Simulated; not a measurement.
**MgO (001) on TaN(001): work function and capacitance**

Aim: how a film of MgO (001) changes the work function of TaN(001), and how thick it looks to a field.

Main program and level: unnamed code; plane-wave DFT, PBE, built-in PAW.

### Step 1. The structure

The cell holds 8 atoms: 4 Ta and 4 N. Cell: a = 2.977 Å, b = 2.977 Å, c = 24.670 Å, α = 90.0°, β = 90.0°, γ = 90.0°. Vacuum lies along c.

Coordinates:

```xyz
8
Lattice="2.9769 0.0000 0.0000 0.0000 2.9769 0.0000 0.0000 0.0000 24.6703" Properties=species:S:1:pos:R:3
Ta    1.4885    1.4885    9.0000
N     0.0000    0.0000    9.0000
Ta    0.0000    0.0000   11.2234
N     1.4885    1.4885   11.2234
Ta    1.4885    1.4885   13.4469
N     0.0000    0.0000   13.4469
Ta    0.0000    0.0000   15.6703
N     1.4885    1.4885   15.6703
```

### Step 2. The bare metal

The metal alone, strained to the film's lattice, gives the work function from which the change is counted. The dipole correction removes the false field that a one-sided slab makes across the periodic vacuum, so each face gets a flat vacuum level of its own.

input.yaml reads:

```yaml
crystal:
  lattice:
    - [2.97691955, 0.0, 0.0]
    - [0.0, 2.97691955, 0.0]
    - [0.0, 0.0, 24.6703265459]
  atoms:
    - { symbol: Ta, position: [0.5, 0.5, 0.3648107366] }
    - { symbol: "N", position: [0.0, 0.0, 0.3648107366] }
    - { symbol: Ta, position: [0.0, 0.0, 0.4549369122] }
    - { symbol: "N", position: [0.5, 0.5, 0.4549369122] }
    - { symbol: Ta, position: [0.5, 0.5, 0.5450630878] }
    - { symbol: "N", position: [0.0, 0.0, 0.5450630878] }
    - { symbol: Ta, position: [0.0, 0.0, 0.6351892634] }
    - { symbol: "N", position: [0.5, 0.5, 0.6351892634] }
kpoints:
  mp_grid: { grid: [12, 12, 1] }
hamiltonian:
  xc: pbe
scf:
  occupations: { method: fermi_dirac, width: 0.1 }
  convergence: { dr2_threshold: 1.0e-09 }
efield:
  axis: 3
  dipole_correction: true
  ramp_position: 0.97
  ramp_width: 0.06
relax:
  f_tol: 0.01
  max_steps: 90
  constraints: [{ sites: [0, 1, 2, 3] }]
output:
  write_potential: true
  write_density: true
  volumetric_format: npy
```

Started as:

```
$ dft run input.yaml --threads 8 --pin off --max-ram 12288MiB --backend cpu --events-out ev --progress --plain --runs-dir out
```

Numbers of over 12 decimals in the logs are rounded to 6 here.

The program printed:

```text
Engine: dft, aarch64-unknown-linux-gnu
Pseudopotentials: kind: paw
Pseudopotential: Ta, paw, valence charge 13, recommended cutoff 420 eV (normal), Ta.paw
Pseudopotential: N, paw, valence charge 5, recommended cutoff 420 eV (normal), N.paw
Functional definition: PBE
  parameter kappa = 0.804
  parameter beta = 0.066725
  exchange = pbe_x(kappa = kappa, mu = beta*pi^2/3)
  correlation = pbe_c(beta = beta)
Crystal: 8 atoms, lattice volume = 218.630 Å³
Basis set: ecut = 420 eV, 4135 PW (Γ), exchange–correlation on 40×40×360 points (8 copies of the dense FFT grid, shifted against one another)
Bands: 44, of which v1, the nominal top of the filled ones, is band 36 counted from 1 (35 counted from 0)
Symmetry: 8 space group operations
k-points: 28 of 144
Non-local potential: Ta, projectors of the file, l = 0: 3, l = 1: 2, l = 2: 2, l = 3: 1
Non-local potential: N, projectors of the file, l = 0: 2, l = 1: 2, l = 2: 1
PAW form: soft (Blöchl's): semilocal exchange-correlation on the pseudo side does not see the compensation charge
PAW one-centre angular grid: Ta, 590 points (default); XC on 64 Gauss nodes
PAW one-centre angular grid: N, 110 points (default); XC on 64 Gauss nodes
Initial density: superposition of atomic densities (neutral atoms: chi_scale 0, normalization atom), corrected by the library's trained network
Initial wavefunctions: pseudopotential atomic-orbital guess
Functional: x = pbe(κ = 0.804, μ = 0.219515), c = pbe(β = 0.066725)
SCF iter   1: F=—  HF=-41269.555711 eV  |F-HF|=—  |Δ(HF+E_count)|=         —  Δρ=5.68e-3  dr2=3.39e-1  ethr=1.77e-3  p=-0.000 e·Å  D=-3.51e-14 V/Å  ΔV_dip=0.00 eV  dr2_dipole=4.01e-6  V_vac-E_F(+/−)=3.53/3.53 eV  ⟨swp⟩=8.7  Hψ=6118  notcnv=0
efield: sawtooth ramp at fractional position 0.9700 (set: `efield.ramp_position`, or a place that a band, a saddle search or an elastic batch's reference lends), width 0.0600; the density the first Hamiltonian is built on has a dipole p = -0.000 e·Å; the dipole correction subtracts the counter field D = -3.51e-14 V/Å, which shifts the + side's vacuum level by +0.00 eV against the − side's; the planar-averaged density in the ramp window peaks in size at 1.8e-6 e/Å³
preconditioner: auto → LDOS  [metal: Δε(μ)=0.058 eV  Ē_g=9.533 eV  σ=0.100 eV  W_gap=0.14  n_scr=44 (ndim 8)  ℏωp=15.9 eV  f_vac=0.570  D(μ)=3.97/eV (n_scr^D=14)  β→1.0]
SCF iter   2: F=—  HF=-41269.532905 eV  |F-HF|=—  |Δ(HF+E_count)|=   2.28e-2  Δρ=2.14e-3  dr2=1.23e-2  ethr=4.71e-4  p=0.000 e·Å  D=3.81e-5 V/Å  ΔV_dip=-0.00 eV  dr2_dipole=5.46e-6  V_vac-E_F(+/−)=3.65/3.65 eV  ⟨swp⟩=2.2  Hψ=1984  notcnv=0
SCF iter   3: F=—  HF=-41269.531438 eV  |F-HF|=—  |Δ(HF+E_count)|=   1.47e-3  Δρ=6.43e-4  dr2=1.01e-3  ethr=1.71e-5  p=0.000 e·Å  D=2.41e-6 V/Å  ΔV_dip=-0.00 eV  dr2_dipole=5.84e-8  V_vac-E_F(+/−)=3.69/3.69 eV  ⟨swp⟩=3.2  Hψ=2440  notcnv=0
SCF iter   4: F=—  HF=-41269.531324 eV  |F-HF|=—  |Δ(HF+E_count)|=   1.14e-4  Δρ=1.36e-4  dr2=1.76e-4  ethr=1.41e-6  p=0.000 e·Å  D=4.74e-7 V/Å  ΔV_dip=-0.00 eV  dr2_dipole=4.51e-9  V_vac-E_F(+/−)=3.71/3.71 eV  ⟨swp⟩=2.4  Hψ=2068  notcnv=0
SCF iter   5: F=—  HF=-41269.531320 eV  |F-HF|=—  |Δ(HF+E_count)|=   4.07e-6  Δρ=7.86e-5  dr2=2.72e-5  ethr=2.44e-7  p=0.000 e·Å  D=4.69e-9 V/Å  ΔV_dip=-0.00 eV  dr2_dipole=5.33e-10  V_vac-E_F(+/−)=3.73/3.73 eV  ⟨swp⟩=2.8  Hψ=1990  notcnv=0
SCF iter   6: F=—  HF=-41269.531049 eV  |F-HF|=—  |Δ(HF+E_count)|=   2.71e-4  Δρ=2.08e-5  dr2=2.08e-6  ethr=3.77e-8  p=-0.000 e·Å  D=-8.32e-8 V/Å  ΔV_dip=0.00 eV  dr2_dipole=6.40e-12  V_vac-E_F(+/−)=3.74/3.74 eV  ⟨swp⟩=2.8  Hψ=2357  notcnv=0
SCF iter   7: F=—  HF=-41269.530880 eV  |F-HF|=—  |Δ(HF+E_count)|=   1.68e-4  Δρ=7.18e-6  dr2=3.26e-7  ethr=2.88e-9  p=-0.000 e·Å  D=-8.97e-8 V/Å  ΔV_dip=0.00 eV  dr2_dipole=8.14e-12  V_vac-E_F(+/−)=3.74/3.74 eV  ⟨swp⟩=2.9  Hψ=2435  notcnv=0
SCF iter   8: F=—  HF=-41269.530881 eV  |F-HF|=—  |Δ(HF+E_count)|=   1.58e-7  Δρ=2.88e-6  dr2=2.99e-8  ethr=4.53e-10  p=-0.000 e·Å  D=-7.70e-8 V/Å  ΔV_dip=0.00 eV  dr2_dipole=9.24e-12  V_vac-E_F(+/−)=3.74/3.74 eV  ⟨swp⟩=2.9  Hψ=2159  notcnv=0
SCF iter   9: F=—  HF=-41269.530881 eV  |F-HF|=—  |Δ(HF+E_count)|=   3.82e-8  Δρ=6.25e-7  dr2=2.93e-9  ethr=4.16e-11  p=-0.000 e·Å  D=-1.54e-8 V/Å  ΔV_dip=0.00 eV  dr2_dipole=9.33e-14  V_vac-E_F(+/−)=3.74/3.74 eV  ⟨swp⟩=3.4  Hψ=2621  notcnv=0
SCF iter  10: F=-41269.530881 eV  HF=-41269.530881 eV  |F-HF|=6.55e-11  |Δ(HF+E_count)|=  7.49e-10  Δρ=1.34e-7  dr2=3.69e-11  ethr=1.39e-12  p=-0.000 e·Å  D=-9.24e-9 V/Å  ΔV_dip=0.00 eV  dr2_dipole=2.46e-14  V_vac-E_F(+/−)=3.74/3.74 eV  ⟨swp⟩=10.8  Hψ=9143  notcnv=0
SCF 1 converged in 10 iterations: F = -41269.530881 eV  dr2 = 3.69e-11
  greatest PAW one-centre occupation: 0.999 electrons in one spin orbital (limit 2), on the Ta atom at site 2 (counted from 0), in its partial waves of l = 0
relax step   1: F+E_penalty+E_count = -41269.53088058 eV  Δ(F+E_penalty+E_count) = +0.000e0 eV  max|allowed force component| = 1.663e0 eV/Å  Δτ_max = 0.0000 Å  (10 SCF iters, accepted)
Initial density: handed on by an earlier stage of this run
Initial wavefunctions: those handed on with the density
iter 1 solved again at ethr=1.42e-3 eV; its pass at ethr=3.10e-3 eV (dr2=1.02e0 eV) is discarded
SCF iter   1: F=—  HF=-41270.048495 eV  |F-HF|=—  |Δ(HF+E_count)|=         —  Δρ=1.13e-2  dr2=1.09e0  ethr=1.42e-3  p=-0.000 e·Å  D=-1.01e-6 V/Å  ΔV_dip=0.00 eV  dr2_dipole=1.88e-1  V_vac-E_F(+/−)=3.79/3.79 eV  ⟨swp⟩=1.7  Hψ=5027  notcnv=0
efield: sawtooth ramp at fractional position 0.9700 (set: `efield.ramp_position`, or a place that a band, a saddle search or an elastic batch's reference lends), width 0.0600; the density the first Hamiltonian is built on has a dipole p = -0.000 e·Å; the dipole correction subtracts the counter field D = -1.01e-6 V/Å, which shifts the + side's vacuum level by +0.00 eV against the − side's; the planar-averaged density in the ramp window peaks in size at 6.4e-6 e/Å³
preconditioner: auto → LDOS  [metal: Δε(μ)=0.019 eV  Ē_g=9.538 eV  σ=0.100 eV  W_gap=0.05  n_scr=44 (ndim 8)  ℏωp=15.9 eV  f_vac=0.563  D(μ)=3.88/eV (n_scr^D=14)  β→1.0]
SCF iter   2: F=—  HF=-41269.964227 eV  |F-HF|=—  |Δ(HF+E_count)|=   8.43e-2  Δρ=6.04e-3  dr2=1.37e-1  ethr=1.42e-3  p=0.009 e·Å  D=7.53e-3 V/Å  ΔV_dip=-0.19 eV  dr2_dipole=2.47e-2  V_vac-E_F(+/−)=3.62/3.80 eV  ⟨swp⟩=4.0  Hψ=2389  notcnv=0
SCF iter   3: F=—  HF=-41269.934132 eV  |F-HF|=—  |Δ(HF+E_count)|=   3.01e-2  Δρ=9.96e-4  dr2=5.38e-3  ethr=1.91e-4  p=0.016 e·Å  D=1.33e-2 V/Å  ΔV_dip=-0.33 eV  dr2_dipole=7.70e-5  V_vac-E_F(+/−)=3.48/3.81 eV  ⟨swp⟩=2.8  Hψ=2392  notcnv=0
[...]
relax step   7: F+E_penalty+E_count = -41270.13539979 eV  Δ(F+E_penalty+E_count) = -9.353e-3 eV  max|allowed force component| = 1.765e-1 eV/Å  Δτ_max = 0.0786 Å  (10 SCF iters, accepted)
relax step   8: F+E_penalty+E_count = -41270.29287809 eV  Δ(F+E_penalty+E_count) = -1.575e-1 eV  max|allowed force component| = 1.423e0 eV/Å  Δτ_max = 0.1662 Å  (11 SCF iters, accepted)
relax step   9: F+E_penalty+E_count = -41270.58793064 eV  Δ(F+E_penalty+E_count) = -2.951e-1 eV  max|allowed force component| = 1.273e0 eV/Å  Δτ_max = 0.1936 Å  (11 SCF iters, accepted)
relax step  10: F+E_penalty+E_count = -41270.70444420 eV  Δ(F+E_penalty+E_count) = -1.165e-1 eV  max|allowed force component| = 5.922e-1 eV/Å  Δτ_max = 0.1944 Å  (11 SCF iters, accepted)
relax step  11: F+E_penalty+E_count = -41270.70138603 eV  Δ(F+E_penalty+E_count) = +3.058e-3 eV  max|allowed force component| = 4.781e-1 eV/Å  Δτ_max = 0.1961 Å  (12 SCF iters, rejected (line search))
relax step  12: F+E_penalty+E_count = -41270.72825346 eV  Δ(F+E_penalty+E_count) = -2.381e-2 eV  max|allowed force component| = 8.285e-2 eV/Å  Δτ_max = 0.0765 Å  (11 SCF iters, accepted)
relax step  13: F+E_penalty+E_count = -41270.72835657 eV  Δ(F+E_penalty+E_count) = -1.031e-4 eV  max|allowed force component| = 6.006e-2 eV/Å  Δτ_max = 0.0100 Å  (8 SCF iters, accepted)
SCF iter   1: F=—  HF=-41270.729023 eV  |F-HF|=—  |Δ(HF+E_count)|=         —  Δρ=3.70e-4  dr2=1.04e-3  ethr=2.18e-5  p=0.003 e·Å  D=2.65e-3 V/Å  ΔV_dip=-0.07 eV  dr2_dipole=5.36e-4  V_vac-E_F(+/−)=3.55/3.62 eV  ⟨swp⟩=1.9  Hψ=1871  notcnv=0
efield: sawtooth ramp at fractional position 0.9700 (set: `efield.ramp_position`, or a place that a band, a saddle search or an elastic batch's reference lends), width 0.0600; the density the first Hamiltonian is built on has a dipole p = 0.003 e·Å; the dipole correction subtracts the counter field D = 2.65e-3 V/Å, which shifts the + side's vacuum level by -0.07 eV against the − side's; the planar-averaged density in the ramp window peaks in size at 2.8e-6 e/Å³
preconditioner: auto → LDOS  [metal: Δε(μ)=0.041 eV  Ē_g=8.835 eV  σ=0.100 eV  W_gap=0.10  n_scr=44 (ndim 8)  ℏωp=15.9 eV  f_vac=0.535  D(μ)=3.79/eV (n_scr^D=12)  β→1.0]
SCF iter   2: F=—  HF=-41270.728967 eV  |F-HF|=—  |Δ(HF+E_count)|=   5.60e-5  Δρ=2.35e-4  dr2=1.74e-4  ethr=1.44e-6  p=0.004 e·Å  D=3.28e-3 V/Å  ΔV_dip=-0.08 eV  dr2_dipole=1.89e-5  V_vac-E_F(+/−)=3.54/3.62 eV  ⟨swp⟩=2.2  Hψ=1967  notcnv=0
SCF iter   3: F=—  HF=-41270.728941 eV  |F-HF|=—  |Δ(HF+E_count)|=   2.58e-5  Δρ=7.66e-5  dr2=1.51e-5  ethr=2.42e-7  p=0.004 e·Å  D=2.99e-3 V/Å  ΔV_dip=-0.07 eV  dr2_dipole=7.98e-9  V_vac-E_F(+/−)=3.55/3.62 eV  ⟨swp⟩=2.9  Hψ=2057  notcnv=0
SCF iter   4: F=—  HF=-41270.728746 eV  |F-HF|=—  |Δ(HF+E_count)|=   1.95e-4  Δρ=1.62e-5  dr2=5.69e-7  ethr=2.10e-8  p=0.004 e·Å  D=3.03e-3 V/Å  ΔV_dip=-0.07 eV  dr2_dipole=1.39e-8  V_vac-E_F(+/−)=3.55/3.62 eV  ⟨swp⟩=2.6  Hψ=2054  notcnv=0
SCF iter   5: F=—  HF=-41270.728585 eV  |F-HF|=—  |Δ(HF+E_count)|=   1.61e-4  Δρ=4.75e-6  dr2=1.38e-7  ethr=7.91e-10  p=0.004 e·Å  D=3.02e-3 V/Å  ΔV_dip=-0.07 eV  dr2_dipole=3.26e-8  V_vac-E_F(+/−)=3.55/3.62 eV  ⟨swp⟩=2.5  Hψ=2174  notcnv=0
SCF iter   6: F=—  HF=-41270.728585 eV  |F-HF|=—  |Δ(HF+E_count)|=   7.86e-8  Δρ=2.14e-6  dr2=3.57e-8  ethr=1.92e-10  p=0.004 e·Å  D=3.02e-3 V/Å  ΔV_dip=-0.07 eV  dr2_dipole=8.18e-9  V_vac-E_F(+/−)=3.55/3.62 eV  ⟨swp⟩=2.0  Hψ=1661  notcnv=0
SCF iter   7: F=—  HF=-41270.728585 eV  |F-HF|=—  |Δ(HF+E_count)|=   2.79e-8  Δρ=4.84e-7  dr2=2.18e-9  ethr=4.96e-11  p=0.004 e·Å  D=3.02e-3 V/Å  ΔV_dip=-0.07 eV  dr2_dipole=4.23e-10  V_vac-E_F(+/−)=3.55/3.62 eV  ⟨swp⟩=2.0  Hψ=1528  notcnv=0
SCF iter   8: F=-41270.728585 eV  HF=-41270.728585 eV  |F-HF|=7.28e-12  |Δ(HF+E_count)|=  8.08e-10  Δρ=1.45e-7  dr2=1.47e-10  ethr=1.39e-12  p=0.004 e·Å  D=3.02e-3 V/Å  ΔV_dip=-0.07 eV  dr2_dipole=8.52e-12  V_vac-E_F(+/−)=3.55/3.62 eV  ⟨swp⟩=10.2  Hψ=8660  notcnv=0
SCF 14 converged in 8 iterations: F = -41270.728585 eV  dr2 = 1.47e-10
relax step  14: F+E_penalty+E_count = -41270.72858501 eV  Δ(F+E_penalty+E_count) = -2.284e-4 eV  max|allowed force component| = 1.338e-3 eV/Å  Δτ_max = 0.0068 Å  (8 SCF iters, accepted)
NSCF: frozen V_eff on 28 k-points
the band table was solved once a step of the walk had ended and its energy, with any forces and stress, was formed, with the checks that follow a solve (6095 applications of the Hamiltonian). They found nothing against the state; the energy, forces and stress were not computed again (output.eigenvalues in the input reference)
WARN: The output density's exchange-correlation potential varies sharply where the density is thin. Do not read a vacuum level from v_tot or v_xc, or from such a field of the output density. On a cell that repeats whose density bears no net charge and no dipole along the vacuum's axis use v_es (v_loc + v_h of the components); under efield.dipole_correction with no amplitude use v_es + v_field, which holds any externa [...]
SCF converged after 8 iterations
Free energy (F): -41270.728585 eV
Harris-Foulkes:  -41270.728585 eV  (|F-HF|=7.28e-12)
Internal energy: -41270.603758 eV  (E = F + TS)
E sigma→0 (E₀):  -41270.666171 eV
Entropy (-TS):   -0.124827 eV (-15.603 meV/atom)
Fermi energy:    6.137471 eV
Dipole field:    D = 0.003016 V/Å  (p = 0.003644 e·Å, saw-weighted, corrected)
Work function:   Φ+ = 3.5459 eV   Φ− = 3.6203 eV
Levels:          The Fermi level and band energies are counted from a zero that moves with the ramp; work functions are not
--- Per-component energies (eV) ---
  E_band       = -1256.220356
  E_kinetic    = 1991.318821
  E_local      = -79793.109241  (includes V_loc(G=0)·N_el)
  E_nonlocal   = 240.045126
  E_hartree    = 38979.514129
  E_xc         = -1115.866047
  E_vxc        = -1124.027458  (∫ρ·V_xc dr)
  E_paw        = -34096.161921  (= ΣΔE_a)
  E_vpaw       = -529.401623  (= ΣTr[D̂ρ^β])
  E_aug_tail   = 0.001052  (compensation charges beyond the density's cutoff)
  E_efield     = 0.000005  (sawtooth field / dipole correction)
  E_vefield    = -0.077510  (∫n·V_field dr)
  E_ewald      = 32523.654318
  E_smearing   = -0.124827  (= −TS)
  E_closure    = -0.000000  (closes the sum)
  Σ components = -41270.728585   (vs F -41270.728585, Δ=0.00e0)
--- Forces (eV/Å), atoms counted from 1 ---
  atom   1  Ta     0.00000000     0.00000000     2.06615037
  atom   2  N      0.00000000     0.00000000    -2.03799382
  atom   3  Ta    -0.00000000     0.00000000    -0.26985793
  atom   4  N      0.00000000     0.00000000     0.24309772
  atom   5  Ta     0.00000000     0.00000000    -0.00023561
  atom   6  N      0.00000000     0.00000000    -0.00015166
  atom   7  Ta     0.00000000     0.00000000    -0.00133847
  atom   8  N      0.00000000     0.00000000     0.00033812
  max |Σ_I F_I| component: 8.74e-6 eV/Å
--- Band table (eV; the first three rows and the last of 28) ---
  k-point 0: bands = [... 32 lower, 2.9034, 3.0188, 3.0188, 3.4346, 3.9057, 6.0039, 6.3976, 6.3976, ... 4 higher]
  k-point 1: bands = [... 32 lower, 2.7351, 3.1196, 3.6414, 3.8782, 4.1712, 5.9586, 6.3849, 6.4840, ... 4 higher]
  k-point 2: bands = [... 32 lower, 3.5250, 3.6691, 4.1493, 4.6028, 5.0388, 5.9184, 6.3716, 6.5521, ... 4 higher]
  k-point 27: bands = [... 32 lower, 3.3152, 3.3152, 3.6950, 3.6950, 6.8292, 7.2561, 7.2561, 7.5741, ... 4 higher]
--- Relaxed structure (14 steps of the walk, 13 accepted, 0 SCFs on fresh bases) ---
  F+E_penalty+E_count = -41270.72858501 eV   max|allowed force component| = 1.338e-3 eV/Å
  atoms:
    - { symbol: Ta, position: [0.5, 0.5, 0.3648107366] }
    - { symbol: N, position: [0.0, 0.0, 0.3648107366] }
    - { symbol: Ta, position: [0.0, 0.0, 0.4549369122] }
    - { symbol: N, position: [0.5, 0.5, 0.4549369122] }
    - { symbol: Ta, position: [0.5, 0.5, 0.575402] }
    - { symbol: N, position: [0, 0.0, 0.544034] }
    - { symbol: Ta, position: [0, 0.0, 0.667120] }
    - { symbol: N, position: [0.5, 0.5, 0.682718] }
```

It took 47 s on 8 threads of Arm Neoverse V2, shared host; peak memory 0.81 GiB.

Relaxation path:

```csv
step,energy less that of the first step (eV),largest force component (eV/Å)
1,0.0000,1.6628
2,-0.4022,1.2204
3,-0.5085,1.6117
4,-0.5851,0.1633
5,-0.5922,0.0980
6,-0.5952,0.1117
7,-0.6045,0.1765
8,-0.7620,1.4227
9,-1.0571,1.2729
10,-1.1736,0.5922
11,-1.1705,0.4781
12,-1.1974,0.0829
13,-1.1975,0.0601
14,-1.1977,0.0013
```

Relaxation step 11 was tried and not accepted.

Forces are held to the 8 operations that the run works with; a distortion that breaks them can't arise in this run.

The atoms that moved most (Å):

```csv
atom,dx,dy,dz,length
N8,0.000,0.000,1.173,1.173
Ta7,0.000,0.000,0.788,0.788
Ta5,0.000,0.000,0.748,0.748
N6,0.000,0.000,-0.025,0.025
```

Final coordinates:

```cif
data_structure
_symmetry_space_group_name_H-M 'P 1'
_symmetry_Int_Tables_number 1
_cell_length_a 2.9769
_cell_length_b 2.9769
_cell_length_c 24.6703
_cell_angle_alpha 90.000
_cell_angle_beta 90.000
_cell_angle_gamma 90.000
_cell_volume 218.63
loop_
_atom_site_label
_atom_site_type_symbol
_atom_site_fract_x
_atom_site_fract_y
_atom_site_fract_z
_atom_site_occupancy
Ta1 Ta 0.50000 0.50000 0.36481 1
N2 N 0.00000 0.00000 0.36481 1
Ta3 Ta 0.00000 0.00000 0.45494 1
N4 N 0.50000 0.50000 0.45494 1
Ta5 Ta 0.50000 0.50000 0.57540 1
N6 N 0.00000 0.00000 0.54403 1
Ta7 Ta 0.00000 0.00000 0.66712 1
N8 N 0.50000 0.50000 0.68272 1
```

Numbers from this step:

```
energy at zero smearing        : -41270.6662 eV
work function, upper face      : 3.546 eV
work function, lower face      : 3.620 eV
dipole along the normal        : 0.003644 e·Å
step between the vacuum levels : -0.07439 eV
```

Running mean over 2.223 and then 2.105 Å of the planar mean; the ramp of the sawtooth is left out. Table of electron's electrostatic potential energy less the Fermi level by z:

```csv
z (Å),electron's electrostatic potential energy less the Fermi level (eV)
3.5,3.62
4.0,3.61
4.5,3.60
5.0,3.56
5.5,3.46
6.0,3.20
6.5,2.41
7.0,0.448
7.5,-2.88
8.0,-6.74
8.5,-10.4
9.0,-13.0
9.5,-14.2
10.0,-14.5
10.5,-14.4
11.0,-13.9
11.5,-12.7
12.0,-11.2
12.5,-10.3
13.0,-10.3
13.5,-10.9
14.0,-11.6
14.5,-11.9
15.0,-11.8
15.5,-12.0
16.0,-12.3
16.5,-12.0
17.0,-10.2
17.5,-6.78
18.0,-2.97
18.5,0.345
19.0,2.43
19.5,3.26
20.0,3.47
20.5,3.52
21.0,3.54
21.5,3.54
```

The relaxation took 14 steps and lowered the energy by 1.2 eV; the largest force on the free atoms ends at 0.0013 eV/Å.

The work function of the upper face is 3.55 eV.

(Continued in part 2 of 5.)

[Logs are printed without paths, hosts, clocks, repeated set-up lines and the standing remarks that a program may print on its own settings, such as how far it seeks lower states.]

[Hosts, paths, dates, database ids (printed as entryN), source tags and the programs' standing remarks are cut or masked in the printed files.]

[Maps of the electrostatic potential energy from the program leave out the sawtooth potential of an applied field or a dipole correction, so their vacuum need not be flat; planar profiles and work functions include it.]
